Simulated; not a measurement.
# TiO2 (Anatase, I4_1/amd) under uniaxial strain along c

Aim: how do the optical modes of TiO2 (Anatase, I4_1/amd) shift and split under this strain?

Calculated with an electronic-structure code; DFT LDA, scalar-relativistic, plane waves, PAW; PAW set soft_1.

Report form: the programs' logs are mostly left out.

**1. Set-up**

Symmetry: I4_1/amd, No. 141, tetragonal system. Conventional cell: a = 3.784 Å, b = 3.784 Å, c = 9.515 Å, α = 90.00°, β = 90.00°, γ = 90.00°. O has 3 Ti at 1.93 to 1.98 Å nearest. Nearest to Ti lie 6 O at 1.93 to 1.98 Å. Farther neighbours and most contacts between anions are not listed.

As a file:

```cif
data_structure
_symmetry_space_group_name_H-M 'I4_1/amd:1'
_symmetry_Int_Tables_number 141
_cell_length_a 3.7842
_cell_length_b 3.7842
_cell_length_c 9.5146
_cell_angle_alpha 90.000
_cell_angle_beta 90.000
_cell_angle_gamma 90.000
_cell_volume 136.25
loop_
_atom_site_label
_atom_site_type_symbol
_atom_site_symmetry_multiplicity
_atom_site_Wyckoff_symbol
_atom_site_fract_x
_atom_site_fract_y
_atom_site_fract_z
_atom_site_occupancy
O1 O 8 e 0.00000 0.00000 0.20810 1
Ti1 Ti 4 a 0.00000 0.00000 0.00000 1
```

**2. Relaxation**

Harmonic phonons are second derivatives at a point where the forces vanish, and they are wanted at zero stress, so atoms and cell are relaxed first.

Contents of input.yaml:

```yaml
crystal:
  lattice:
    - [-1.8921, 1.8921, 4.7573]
    - [1.8921, -1.8921, 4.7573]
    - [1.8921, 1.8921, -4.7573]
  atoms:
    - { symbol: O, position: [0.2081, 0.2081, 0.0] }
    - { symbol: O, position: [0.9581, 0.4581, 0.5] }
    - { symbol: O, position: [0.5419, 0.0419, 0.5] }
    - { symbol: O, position: [0.7919, 0.7919, 0.0] }
    - { symbol: Ti, position: [0.0, 0.0, 0.0] }
    - { symbol: Ti, position: [0.75, 0.25, 0.5] }
kpoints:
  mp_grid: { grid: [10, 10, 10] }
hamiltonian:
  xc: lda
  pseudopotentials: { kind: paw, paw: { folder: soft_1 }, xc_functional: pbe }
scf:
  occupations: { method: gaussian, width: 0.02 }
output:
  forces: true
  stress: true
  eigenvalues: true
relax:
  adjacent_minimum: "off"
  f_tol: 0.005
  max_steps: 80
  cell: { stress_tol: 0.05 }
```

Launch:

```sh
$ dft run input.yaml --threads 8 --pin off --max-ram 20480MiB --backend cpu --events-out ev --progress --plain --runs-dir out
```

The job ended after 26 s (8 threads of Arm Neoverse N1, shared host; peak memory 0.55 GiB).

Relaxation path:

| step | energy less that of the first step (eV) | largest force component (eV/Å) | pressure (GPa) | volume (Å³) |
| --- | --- | --- | --- | --- |
| 1 | 0.0000 | 0.1215 | -6.63 | 68.13 |
| 2 | -0.0431 | 0.0201 | -2.01 | 66.72 |
| 3 | -0.0491 | 0.0089 | 0.11 | 66.13 |
| 4 | -0.0491 | 0.0050 | 0.02 | 66.15 |
| 5 | -0.0491 | 0.0075 | -0.01 | 66.18 |
| 6 | -0.0490 | 0.0003 | 0.00 | 66.19 |
| 7* | -0.0432 | 0.0008 | -0.17 | 66.19 |
| 8 | -0.0434 | 0.0000 | 0.00 | 66.15 |
| 9* | -0.0432 | 0.0000 | 0.00 | 66.15 |

Relaxation steps marked * repeat the geometry before them on a plane-wave basis chosen anew for their cell, so energy and pressure can jump there.

Forces are held to the 16 operations that the run works with; a distortion that breaks them can't arise in this run.

| conventional cell, symmetrised | before | after | change |
| --- | --- | --- | --- |
| a (Å) | 3.784 | 3.740 | -1.2 % |
| b (Å) | 3.784 | 3.740 | -1.2 % |
| c (Å) | 9.515 | 9.458 | -0.6 % |
| volume (Å³/atom) | 11.35 | 11.02 | -2.9 % |

The relaxed structure:

```xyz
6
Lattice="-1.8699 1.8699 4.7292 1.8699 -1.8699 4.7292 1.8699 1.8699 -4.7292" Properties=species:S:1:pos:R:3 pbc="T T T"
O     0.0000    0.0000    1.9668
O     0.0000    1.8699    4.3315
O     0.0000    1.8699    0.3978
O     0.0000    0.0000    7.4917
Ti    0.0000    0.0000    0.0000
Ti    0.0000    1.8699    2.3646
```

Numbers from this step:

```
pressure          : -0.004978 GPa
gap on the k-mesh : 2.106 eV
volume per atom   : 11.02 Å³
```

In this step the volume went from 11.35 to 11.02 Å³/atom.

**3. Tight relaxation**

Phonons need small forces and stress, so the relaxation is finished with tight tolerances on 12×12×12 k points.

Contents of input.yaml:

```yaml
crystal:
  lattice:
    - [-1.8699298004, 1.8699298004, 4.7292465785]
    - [1.8699298004, -1.8699298004, 4.7292465785]
    - [1.8699298004, 1.8699298004, -4.7292465785]
  atoms:
    - { symbol: O, position: [0.207944487, 0.207944487, 0.0] }
    - { symbol: O, position: [0.957944487, 0.457944487, 0.5] }
    - { symbol: O, position: [0.542055513, 0.042055513, 0.5] }
    - { symbol: O, position: [0.792055513, 0.792055513, 0.0] }
    - { symbol: Ti, position: [0.0, 0.0, 0.0] }
    - { symbol: Ti, position: [0.75, 0.25, 0.5] }
kpoints:
  mp_grid: { grid: [12, 12, 12] }
hamiltonian:
  xc: lda
  pseudopotentials: { kind: paw, paw: { folder: soft_1 }, xc_functional: pbe }
scf:
  occupations: { method: fixed }
output:
  forces: true
  stress: true
  eigenvalues: true
relax:
  adjacent_minimum: "off"
  f_tol: 0.001
  max_steps: 60
  cell: { stress_tol: 0.01 }
```

Wall time 9.4 s (8 threads); peak memory 0.6 GiB; 70 s of CPU time.

Little changed from the start: no atom moved by 0.005 Å and no cell edge by 0.1 %.

This step gave:

```yaml
pressure: -0.004825 GPa
gap_on_the_k_mesh: 2.094 eV
```

The largest force component left is 0.019 meV/Å and the pressure is -0.005 GPa, within the tolerances set. The cell now holds 11.02 Å³/atom.

**4. Modes at rest**

The modes at rest are the reference of the series, and the response to a field gives the dielectric tensor and the Born charges.

input.yaml, as its differences from that of step 3:

```diff
@@ -20,9 +20,6 @@
 output:
-  forces: true
-  stress: true
   eigenvalues: true
-relax:
-  adjacent_minimum: "off"
-  f_tol: 0.001
-  max_steps: 60
-  cell: { stress_tol: 0.01 }
+phonons:
+  method: dfpt
+  dielectric: true
+  rigid_motions: translations
```

Elapsed: 9.6 min, on 8 threads; peak memory 7.1 GiB; 71 min of CPU time.

Numbers from this step:

```
sum-rule residual before enforcement                    : 3.24e-5 eV/Å²
miss of the charge sum rule                             : 0.005097 e
estimated error of the dielectric tensor                : 0.02024
estimated error of the Born charges                     : 0.02194 e
point group                                             : 4/mmm
highest optical mode at the zone centre (no LO-TO term) : 638.2 cm⁻¹
lowest optical zone-centre mode                         : 150.1 cm⁻¹
mean high-frequency dielectric constant                 : 6.673
largest Born charge (third of the trace)                : 6.283 e
mean static dielectric constant                         : 44.34
top of the zone-centre spectrum with the field          : 865.1 cm⁻¹
```

Without the LO-TO term. Patterns of degenerate modes are one choice out of their space. The modes at Γ (shares of kinetic energy by element, %):

| mode | frequency (cm⁻¹) | symmetry | O % | Ti % |
| --- | --- | --- | --- | --- |
| 1 | 0.0 | acoustic | 40 | 60 |
| 2 | 0.0 | acoustic | 40 | 60 |
| 3 | 0.0 | acoustic | 40 | 60 |
| 4 | 150.1 | Eg | 5 | 95 |
| 5 | 150.1 | Eg | 5 | 95 |
| 6 | 164.2 | Eg | 96 | 4 |
| 7 | 164.2 | Eg | 96 | 4 |
| 8 | 240.4 | Eu | 64 | 36 |
| 9 | 240.4 | Eu | 64 | 36 |
| 10 | 348.2 | A2u | 60 | 40 |
| 11 | 384.1 | B1g | 0 | 100 |
| 12 | 442.4 | Eu | 96 | 4 |
| 13 | 442.4 | Eu | 96 | 4 |
| 14 | 503.2 | B1g | 100 | 0 |
| 15 | 528.2 | A1g | 100 | 0 |
| 16 | 551.5 | B2u | 100 | 0 |
| 17 | 638.2 | Eg | 99 | 1 |
| 18 | 638.2 | Eg | 99 | 1 |

Displacements in mode 5 (150.1 cm⁻¹), the largest set to 1:
```
O1   0.00  0.09  0.00
O2   0.00  0.37  0.00
O3   0.00 -0.09  0.00
O4   0.00 -0.37  0.00
Ti5  0.00 -1.00  0.00
Ti6  0.00  1.00  0.00
```

Displacements in mode 18 (638.2 cm⁻¹), the largest set to 1:
```
O1   0.00 -1.00  0.00
O2   0.00 -0.13  0.00
O3   0.00  1.00  0.00
O4   0.00  0.13  0.00
Ti5  0.00 -0.04  0.00
Ti6  0.00  0.04  0.00
```

Optical modes at the zone centre, without and with the macroscopic field of the longitudinal modes; each column is sorted by frequency, so a row need not hold one and the same mode. Modes with and without the field, by row:

| rank among optical modes | no field (cm⁻¹) | q along (1, 0, 0) (cm⁻¹) | q along (0, 0, 1) (cm⁻¹) |
| --- | --- | --- | --- |
| 1 | 150.1 | 150.1 | 150.1 |
| 2 | 150.1 | 150.1 | 150.1 |
| 3 | 164.2 | 164.2 | 164.2 |
| 4 | 164.2 | 164.2 | 164.2 |
| 5 | 240.4 | 240.4 | 240.4 |
| 6 | 240.4 | 341 | 240.4 |
| 7 | 348.2 | 348.2 | 384.1 |
| 8 | 384.1 | 384.1 | 442.4 |
| 9 | 442.4 | 442.4 | 442.4 |
| 10 | 442.4 | 503.2 | 503.2 |
| 11 | 503.2 | 528.2 | 528.2 |
| 12 | 528.2 | 551.5 | 551.5 |
| 13 | 551.5 | 638.2 | 638.2 |
| 14 | 638.2 | 638.2 | 638.2 |
| 15 | 638.2 | 865.1 | 725.9 |

Born charge (rows field, columns displacement) (e), principal values of the symmetric part by kind of site:

| atom | atoms with these values | low | middle | high | mean |
| --- | --- | --- | --- | --- | --- |
| O1 | 4 | -5.43 | -2.86 | -1.13 | -3.14 |
| Ti5 | 2 | 5.73 | 6.56 | 6.56 | 6.28 |

In full for Ti5:

```
6.56 0.00 0.00
0.00 6.56 0.00
0.00 0.00 5.73
```

High-frequency dielectric tensor:

```
6.87 0.00 0.00
0.00 6.87 0.00
0.00 0.00 6.27
```

Static dielectric tensor (ions relaxed, fixed cell):

```
52.89  0.00  0.00
 0.00 52.89  0.00
 0.00  0.00 27.25
```

Transverse modes. Infrared lines, with heights relative to the strongest:

| position (cm⁻¹) | label | relative intensity |
| --- | --- | --- |
| 150 | Eg | 0.0 |
| 164 | Eg | 0.0 |
| 240 | Eu | 92 |
| 348 | A2u | 58 |
| 384 | B1g | 0.0 |
| 442 | Eu | 100 |
| 503 | B1g | 0.0 |
| 528 | A1g | 0.0 |
| 552 | B2u | 0.0 |
| 638 | Eg | 0.0 |

Before it was imposed, the acoustic sum rule was missed by 3.2e-5 eV/Å² and the charge sum rule by 0.0051 e. Small misses are needed for a sound result but don't prove that mesh and cutoff are converged. The lowest optical mode is real, 150 cm⁻¹.

**5. A member of the series: uniaxial strain of +4 % along c**

The cell takes a uniaxial strain of +4 % along c. The strained length and the angles are held, while the rest of the cell and the atoms relax.

Contents of input.yaml:

```yaml
crystal:
  lattice:
    - [-1.8533162042, 1.8533162042, 4.9184164417]
    - [1.8533162042, -1.8533162042, 4.9184164417]
    - [1.8533162042, 1.8533162042, -4.9184164417]
  atoms:
    - { symbol: O, position: [0.2042713965, 0.2042713965, 0.0] }
    - { symbol: O, position: [0.9542713965, 0.4542713965, 0.5] }
    - { symbol: O, position: [0.5457286035, 0.0457286035, 0.5] }
    - { symbol: O, position: [0.7957286035, 0.7957286035, 0.0] }
    - { symbol: Ti, position: [0.0, 0.0, 0.0] }
    - { symbol: Ti, position: [0.75, 0.25, 0.5] }
  conventional_axes: [[0, 1, 1], [1, 0, 1], [1, 1, 0]]
kpoints:
  mp_grid: { grid: [12, 12, 12] }
hamiltonian:
  xc: lda
  pseudopotentials: { kind: paw, paw: { folder: soft_1 }, xc_functional: pbe }
scf:
  occupations: { method: fixed }
output:
  forces: true
  stress: true
  eigenvalues: true
relax:
  adjacent_minimum: "off"
  f_tol: 0.001
  max_steps: 60
  cell: { stress_tol: 0.01, fix: [c, angles] }
```

Elapsed: 30 s, on 8 threads; peak memory 0.61 GiB; 3.7 min of CPU time.

The steps of the relaxation:

| step | energy less that of the first step (eV) | largest force component (eV/Å) | pressure (GPa) | volume (Å³) |
| --- | --- | --- | --- | --- |
| 1 | 0.0000 | 0.1570 | -3.20 | 67.57 |
| 2 | -0.0053 | 0.0762 | -2.03 | 67.30 |
| 3 | -0.0067 | 0.0001 | -1.37 | 67.17 |
| 4 | -0.0067 | 0.0001 | -1.40 | 67.18 |
| 5* | -0.0053 | 0.0000 | -1.43 | 67.18 |
| 6 | -0.0054 | 0.0000 | -1.39 | 67.16 |
| 7* | -0.0053 | 0.0000 | -1.39 | 67.16 |

Relaxation steps marked * repeat the geometry before them on a plane-wave basis chosen anew for their cell, so energy and pressure can jump there.

Forces are held to the 16 operations that the run works with; a distortion that breaks them can't arise in this run.

| conventional cell, symmetrised | before | after | change |
| --- | --- | --- | --- |
| a (Å) | 3.707 | 3.695 | -0.3 % |
| b (Å) | 3.707 | 3.695 | -0.3 % |
| c (Å) | 9.837 | 9.837 | +0.0 % |
| volume (Å³/atom) | 11.26 | 11.19 | -0.6 % |

The atoms that moved most (Å, as changes of fractional coordinates times the final cell):

| atom | dx | dy | dz | length |
| --- | --- | --- | --- | --- |
| O2 | 0.000 | 0.000 | -0.011 | 0.011 |
| O3 | 0.000 | 0.000 | 0.011 | 0.011 |
| O1 | 0.000 | 0.000 | -0.011 | 0.011 |
| O4 | 0.000 | 0.000 | 0.011 | 0.011 |

Final coordinates:

```xyz
6
Lattice="-1.8477 1.8477 4.9184 1.8477 -1.8477 4.9184 1.8477 1.8477 -4.9184" Properties=species:S:1:pos:R:3 pbc="T T T"
O     0.0000    0.0000    1.9984
O     0.0000    1.8477    4.4576
O     0.0000    1.8477    0.4608
O     0.0000    0.0000    7.8385
Ti    0.0000    0.0000    0.0000
Ti    0.0000    1.8477    2.4592
```

This step gave:

```yaml
pressure: -1.387 GPa
gap_on_the_k_mesh: 2.290 eV
volume_per_atom: 11.19 Å³
```

The largest force component left is 0.035 meV/Å.

**6. Zone-centre modes of the member: uniaxial strain of +4 % along c**

The zone-centre modes follow for uniaxial strain of +4 % along c, with the response to a field.

input.yaml, the sections that differ from step 5:

```yaml
crystal:
  lattice:
    - [-1.847679748, 1.847679748, 4.9184164417]
    - [1.847679748, -1.847679748, 4.9184164417]
    - [1.847679748, 1.847679748, -4.9184164417]
  atoms:
    - { symbol: O, position: [0.2031512648, 0.2031512648, 0.0] }
    - { symbol: O, position: [0.9531512648, 0.4531512648, 0.5] }
    - { symbol: O, position: [0.5468487352, 0.0468487352, 0.5] }
    - { symbol: O, position: [0.7968487352, 0.7968487352, 0.0] }
    - { symbol: Ti, position: [0.0, 0.0, 0.0] }
    - { symbol: Ti, position: [0.75, 0.25, 0.5] }
output:
  eigenvalues: true
phonons:
  method: dfpt
  dielectric: true
  rigid_motions: translations
# kpoints, hamiltonian, scf: as in step 5
# relax: removed
```

It took 10 min on 8 threads; peak memory 7.2 GiB; 74 min of CPU time.

This step gave:

```yaml
sum_rule_residual_before_enforcement: 6.46e-5 eV/Å²
miss_of_the_charge_sum_rule: 0.005794 e
estimated_error_of_the_dielectric_tensor: 0.01990
estimated_error_of_the_born_charges: 0.02175 e
highest_optical_mode_at_the_zone_centre_no_lo_to_term: 655.8 cm⁻¹
lowest_optical_zone_centre_mode: 154.4 cm⁻¹
mean_high_frequency_dielectric_constant: 6.622
largest_born_charge_third_of_the_trace: 6.216 e
mean_static_dielectric_constant: 38.40
top_of_the_zone_centre_spectrum_with_the_field: 869.4 cm⁻¹
```

Without the LO-TO term. Patterns of degenerate modes are one choice out of their space. Modes at Γ, with each element's share of the kinetic energy:

| mode | frequency (cm⁻¹) | symmetry | O % | Ti % |
| --- | --- | --- | --- | --- |
| 1 | 0.0 | acoustic | 40 | 60 |
| 2 | 0.0 | acoustic | 40 | 60 |
| 3 | 0.0 | acoustic | 40 | 60 |
| 4 | 154.4 | Eg | 93 | 7 |
| 5 | 154.4 | Eg | 93 | 7 |
| 6 | 165.2 | Eg | 8 | 92 |
| 7 | 165.2 | Eg | 8 | 92 |
| 8 | 259.6 | Eu | 67 | 33 |
| 9 | 259.6 | Eu | 67 | 33 |
| 10 | 327.2 | A2u | 60 | 40 |
| 11 | 372.0 | B1g | 4 | 96 |
| 12 | 443.9 | Eu | 93 | 7 |
| 13 | 443.9 | Eu | 93 | 7 |
| 14 | 491.4 | B1g | 96 | 4 |
| 15 | 517.4 | A1g | 100 | 0 |
| 16 | 532.4 | B2u | 100 | 0 |
| 17 | 655.8 | Eg | 99 | 1 |
| 18 | 655.8 | Eg | 99 | 1 |

Transverse modes. Lines of the infrared spectrum (strongest = 100):

| position (cm⁻¹) | label | relative intensity |
| --- | --- | --- |
| 154 | Eg | 0.0 |
| 165 | Eg | 0.0 |
| 260 | Eu | 63 |
| 327 | A2u | 48 |
| 372 | B1g | 0.0 |
| 444 | Eu | 100 |
| 491 | B1g | 0.0 |
| 517 | A1g | 0.0 |
| 532 | B2u | 0.0 |
| 656 | Eg | 0.0 |

Without the LO-TO term the lowest optical mode is real, 154 cm⁻¹, and the highest lies at 655.8 cm⁻¹.

**7. Relaxation of a member: uniaxial strain of -4 % along c**

The cell takes a uniaxial strain of -4 % along c. The strained length and the angles are held, while the rest of the cell and the atoms relax.

Contents of input.yaml:

```yaml
crystal:
  lattice:
    - [-1.8856814405, 1.8856814405, 4.5400767153]
    - [1.8856814405, -1.8856814405, 4.5400767153]
    - [1.8856814405, 1.8856814405, -4.5400767153]
  atoms:
    - { symbol: O, position: [0.2120707169, 0.2120707169, 0.0] }
    - { symbol: O, position: [0.9620707169, 0.4620707169, 0.5] }
    - { symbol: O, position: [0.5379292831, 0.0379292831, 0.5] }
    - { symbol: O, position: [0.7879292831, 0.7879292831, 0.0] }
    - { symbol: Ti, position: [0.0, 0.0, 0.0] }
    - { symbol: Ti, position: [0.75, 0.25, 0.5] }
  conventional_axes: [[0, 1, 1], [1, 0, 1], [1, 1, 0]]
kpoints:
  mp_grid: { grid: [12, 12, 12] }
hamiltonian:
  xc: lda
  pseudopotentials: { kind: paw, paw: { folder: soft_1 }, xc_functional: pbe }
scf:
  occupations: { method: fixed }
output:
  forces: true
  stress: true
  eigenvalues: true
relax:
  adjacent_minimum: "off"
  f_tol: 0.001
  max_steps: 60
  cell: { stress_tol: 0.01, fix: [c, angles] }
```

It took 33 s on 8 threads; peak memory 0.61 GiB; 4.2 min of CPU time.

Step by step:

| step | energy less that of the first step (eV) | largest force component (eV/Å) | pressure (GPa) | volume (Å³) |
| --- | --- | --- | --- | --- |
| 1 | 0.0000 | 0.2401 | 3.96 | 64.57 |
| 2 | -0.0054 | 0.1169 | 2.45 | 64.83 |
| 3 | -0.0067 | 0.0065 | 1.62 | 64.92 |
| 4 | -0.0067 | 0.0001 | 1.63 | 64.91 |
| 5* | -0.0080 | 0.0002 | 1.66 | 64.91 |
| 6 | -0.0080 | 0.0001 | 1.63 | 64.92 |
| 7* | -0.0080 | 0.0001 | 1.63 | 64.92 |

Relaxation steps marked * repeat the geometry before them on a plane-wave basis chosen anew for their cell, so energy and pressure can jump there.

The run keeps the 16 symmetry operations that it works with, so distortions that break them were not tested.

| conventional cell, symmetrised | before | after | change |
| --- | --- | --- | --- |
| a (Å) | 3.771 | 3.781 | +0.3 % |
| b (Å) | 3.771 | 3.781 | +0.3 % |
| c (Å) | 9.080 | 9.080 | -0.0 % |
| volume (Å³/atom) | 10.76 | 10.82 | +0.5 % |

The atoms that moved most (Å, as changes of fractional coordinates times the final cell):

| atom | dx | dy | dz | length |
| --- | --- | --- | --- | --- |
| O4 | 0.000 | 0.000 | -0.013 | 0.013 |
| O3 | 0.000 | 0.000 | -0.013 | 0.013 |
| O1 | 0.000 | 0.000 | 0.013 | 0.013 |
| O2 | 0.000 | 0.000 | 0.013 | 0.013 |

The relaxed structure:

```xyz
6
Lattice="-1.8907 1.8907 4.5401 1.8907 -1.8907 4.5401 1.8907 1.8907 -4.5401" Properties=species:S:1:pos:R:3 pbc="T T T"
O     0.0000    0.0000    1.9390
O     0.0000    1.8907    4.2090
O     0.0000    1.8907    0.3310
O     0.0000    0.0000    7.1411
Ti    0.0000    0.0000    0.0000
Ti    0.0000    1.8907    2.2700
```

Numbers from this step:

- pressure: 1.627 GPa
- gap on the k-mesh: 1.909 eV
- volume per atom: 10.82 Å³

The largest force component left is 0.084 meV/Å.

(Part 1 of 2 ends here.)

[Logs are printed without paths, hosts, clocks, repeated set-up lines and the standing remarks that a program may print on its own settings, such as how far it seeks lower states.]

[Hosts, paths, dates, database ids (printed as entryN), source tags and the programs' standing remarks are cut or masked in the printed files.]
